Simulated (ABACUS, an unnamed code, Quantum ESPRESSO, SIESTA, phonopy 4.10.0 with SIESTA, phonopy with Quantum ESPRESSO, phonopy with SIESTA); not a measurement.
# KSi3 (Pm-3m): modes at Γ in several programs, part 2 of 2

Aim: the zone-centre modes of KSi3 (Pm-3m) from the forces on displaced atoms, in more than one program.

Quantum ESPRESSO 7.5; DFT PBE, scalar-relativistic, plane waves, PseudoDojo norm-conserving pseudopotentials (first level; the others are named where they enter).

So far. Step 5 (Forces on displaced atoms, Quantum ESPRESSO PBE (own …): The largest force components lie between 0.027 and 0.070 eV/Å. Step 6 (Force constants by phonopy, Quantum ESPRESSO PBE (own …): The lowest optical mode at Γ is imaginary, 224i cm⁻¹.

The structure was built from a prototype and need not be the compound's stable phase.

## Step 8: Forces on displaced atoms, SIESTA PBE TZP (own cell)

Input file forces.py:

```python
import os
import numpy as np
from ase.io import read, write
from ase.units import Rydberg
from ase.calculators.siesta import Siesta
from ase.calculators.siesta.parameters import Species
from glob import glob

def calculator(label):
    return Siesta(label='siesta', directory=label, command='mpirun -n 2 siesta < PREFIX.fdf > PREFIX.out', xc='PBE', basis_set='TZP',
                  energy_shift=0.005 * Rydberg, mesh_cutoff=800 * Rydberg, spin='non-polarized', pseudo_path=os.path.abspath('pseudo'), symlink_pseudos=True,
                  species=[Species(symbol=e, basis_set='TZP', pseudopotential=e + '.psml') for e in ['K', 'Si']],
                  fdf_arguments={'kgrid.MonkhorstPack': ['10 0 0 0.0', '0 10 0 0.0', '0 0 10 0.0'], 'SCF.DM.Tolerance': 1e-6, 'MaxSCFIterations': 200, 'SCF.MustConverge': True,
                                 'ElectronicTemperature': '0.1 eV', 'SCF.Mixer.Weight': 0.2, 'SCF.Mixer.History': 8, 'Diag.ParallelOverK': True,
                                 'Grid.CellSampling': ['0.5 0.5 0.0', '0.5 0.0 0.5', '0.0 0.5 0.5']})

forces = []
for name in sorted(glob('POSCAR-*')):
    atoms = read(name, format='vasp')
    atoms.calc = calculator(name.replace('POSCAR', 'disp'))
    forces.append(atoms.get_forces())
    print(name, 'energy', round(atoms.get_potential_energy(), 6), 'eV  largest force', round(float(abs(forces[-1]).max()), 5), 'eV/A', flush=True)
np.save('forces.npy', np.array(forces))
```

Input file POSCAR:

```
K  Si
 1.0000000000000000
     4.3827307999999983    0.0000000000000000    0.0000000000000000
     0.0000000000000000    4.3827307999999983    0.0000000000000000
     0.0000000000000000    0.0000000000000000    4.3827307999999983
 K   Si 
   1   3
Direct
  0.0000000000000000  0.0000000000000000  0.0000000000000000
  0.0000000000000000  0.5000000000000000  0.5000000000000000
  0.5000000000000000  0.0000000000000000  0.5000000000000000
  0.5000000000000000  0.5000000000000000  0.0000000000000000
```

Input file displace.py:

```python
import phonopy
from phonopy.interface.calculator import read_crystal_structure, write_supercells_with_displacements

cell, info = read_crystal_structure('POSCAR', interface_mode='vasp')
ph = phonopy.Phonopy(cell, supercell_matrix=[1, 1, 1], primitive_matrix='P')
ph.generate_displacements(distance=0.01)
write_supercells_with_displacements('vasp', ph.supercell, ph.supercells_with_displacements)
ph.save('phonopy_disp.yaml')
print(len(ph.supercells_with_displacements), 'displaced supercells of', len(ph.supercell), 'atoms')
```

The run is started by

```sh
python displace.py
python forces.py
```

Numbers from this step:

```
net force left over, by displaced cell : 9.00e-5, 3.00e-5 eV/Å
```

The largest force components lie between 0.028 and 0.076 eV/Å.

## Step 9: Force constants by phonopy, SIESTA PBE TZP (own cell)

Input file phonons.py:

```python
import numpy as np
import phonopy

ph = phonopy.load('phonopy_disp.yaml', produce_fc=False, is_nac=False)
f = np.load('forces.npy')
ph.forces = f - f.mean(axis=1, keepdims=True)
ph.produce_force_constants()
ph.symmetrize_force_constants()
ph.run_qpoints([[0, 0, 0]])
print('THz', np.round(ph.qpoints.frequencies[0], 3))
ph.set_irreps([0, 0, 0], degeneracy_tolerance=0.05)
ph.show_irreps()
```

The run is started by

```sh
python phonons.py
```

Worked out from the results:

```yaml
highest_optical_zone_centre_mode_no_lo_to_term: 294.6 cm⁻¹
lowest_optical_zone_centre_mode: -228.7 cm⁻¹
```

No LO-TO term; unit eigenvectors of the mass-weighted matrix. Modes at Γ, with each element's share of the kinetic energy (negative means imaginary):

```
mode  frequency (cm⁻¹)  symmetry  K %  Si %
   1            -228.7       T1u    4    96
   2            -228.7       T1u    4    96
   3            -228.7       T1u    4    96
   4               0.0       T1u   32    68
   5               0.0       T1u   32    68
   6               0.0       T1u   32    68
   7             132.1       T2u    0   100
   8             132.1       T2u    0   100
   9             132.1       T2u    0   100
  10             294.6       T1u   64    36
  11             294.6       T1u   64    36
  12             294.6       T1u   64    36
```

The highest optical mode goes from 282 cm⁻¹ in the first level to 295 cm⁻¹, in a cell 6.4 % larger.

## Step 10: The two compared: Quantum ESPRESSO PBE PseudoDojo 66 (own cell) and SIESTA PBE TZP (own cell)

Both runs label their modes, so like is set beside like.

Worked out from the results:

* root-mean-square difference: 14.61 cm⁻¹
* largest difference: 21.39 cm⁻¹

Optical modes, paired by symmetry label. Frequencies side by side, by row:

```
q (reciprocal lattice)  mode  Quantum ESPRESSO PBE PseudoDojo 66 (own cell) (cm⁻¹)  SIESTA PBE TZP (own cell) (cm⁻¹)
                 0 0 0     1                                                -224.2                            -228.7
                 0 0 0     2                                                -224.2                            -228.7
                 0 0 0     3                                                -224.2                            -228.7
                 0 0 0     7                                                 110.7                             132.1
                 0 0 0     8                                                 110.7                             132.1
                 0 0 0     9                                                 110.7                             132.1
                 0 0 0    10                                                 281.8                             294.6
                 0 0 0    11                                                 281.8                             294.6
                 0 0 0    12                                                 281.8                             294.6
```

The largest difference on the solved modes is 21.4 cm⁻¹, 7.6 % of the first level's highest frequency, on a mode that goes from 111 to 132 cm⁻¹.

## Step 11: The ladder

Results are set side by side.

Optical modes at the zone centre, no LO-TO term. Levels:

```
                                        level  volume (Å³/atom)  highest (cm⁻¹)  median (cm⁻¹)  lowest optical (cm⁻¹)  imaginary modes
Quantum ESPRESSO PBE PseudoDojo 66 (own cell)             19.78           281.8          110.7                 -224.2                3
                    SIESTA PBE TZP (own cell)             21.05           294.6          132.1                 -228.7                3
```

The highest mode spans 281.8 to 294.6 cm⁻¹ over the rows.

## Step 12: Results

| Property | Result |
| --- | --- |
| space group after relaxation | Pm-3m |
| highest and lowest optical mode, Quantum ESPRESSO PBE PseudoDojo 66 (own cell) | 282 and -224 cm⁻¹ |
| highest and lowest optical mode, SIESTA PBE TZP (own cell) | 295 and -229 cm⁻¹ |
| highest optical zone-centre mode (no LO-TO term) (first level) | 281.8 cm⁻¹ |

What this shows: With Quantum ESPRESSO PBE the optical modes of KSi3 at the zone centre run from 224i to 282 cm⁻¹, so the structure is a saddle point at this level. Each in its own relaxed cell, SIESTA PBE TZP misses Quantum ESPRESSO PBE PseudoDojo 66 by 5.2 % of its highest frequency (root mean square). Imaginary modes count as negative numbers here; near zero a small change of the force constants moves a frequency far, so these shares overstate differences in soft modes and another measure could rank the levels otherwise. No phonons were obtained from ABACUS PBE. Every level has imaginary modes at the zone centre, so this structure is a saddle point. These are harmonic frequencies at zero temperature: anharmonic shifts and linewidths and thermal expansion are left out. In a metal the frequencies hang on the k mesh and the smearing, most of all near Kohn anomalies. The runs are without spin polarisation, although the cell has an odd electron count or an open d or f shell, so a magnetic state was not tested. The structure is a hypothetical one, built on a prototype. The electrons are smeared by 0.1 eV in the forces, which acts like an electron temperature; in a metal or semimetal, modes can move by several per cent with it and with the k mesh.

[Host names and launcher messages were left out of these logs when they were recorded.]

[Logs are printed without paths, hosts, clocks, repeated set-up lines and the standing remarks that a program may print on its own settings, such as how far it seeks lower states.]

[Hosts, paths, dates, database ids (printed as entryN), source tags and the programs' standing remarks are cut or masked in the printed files.]
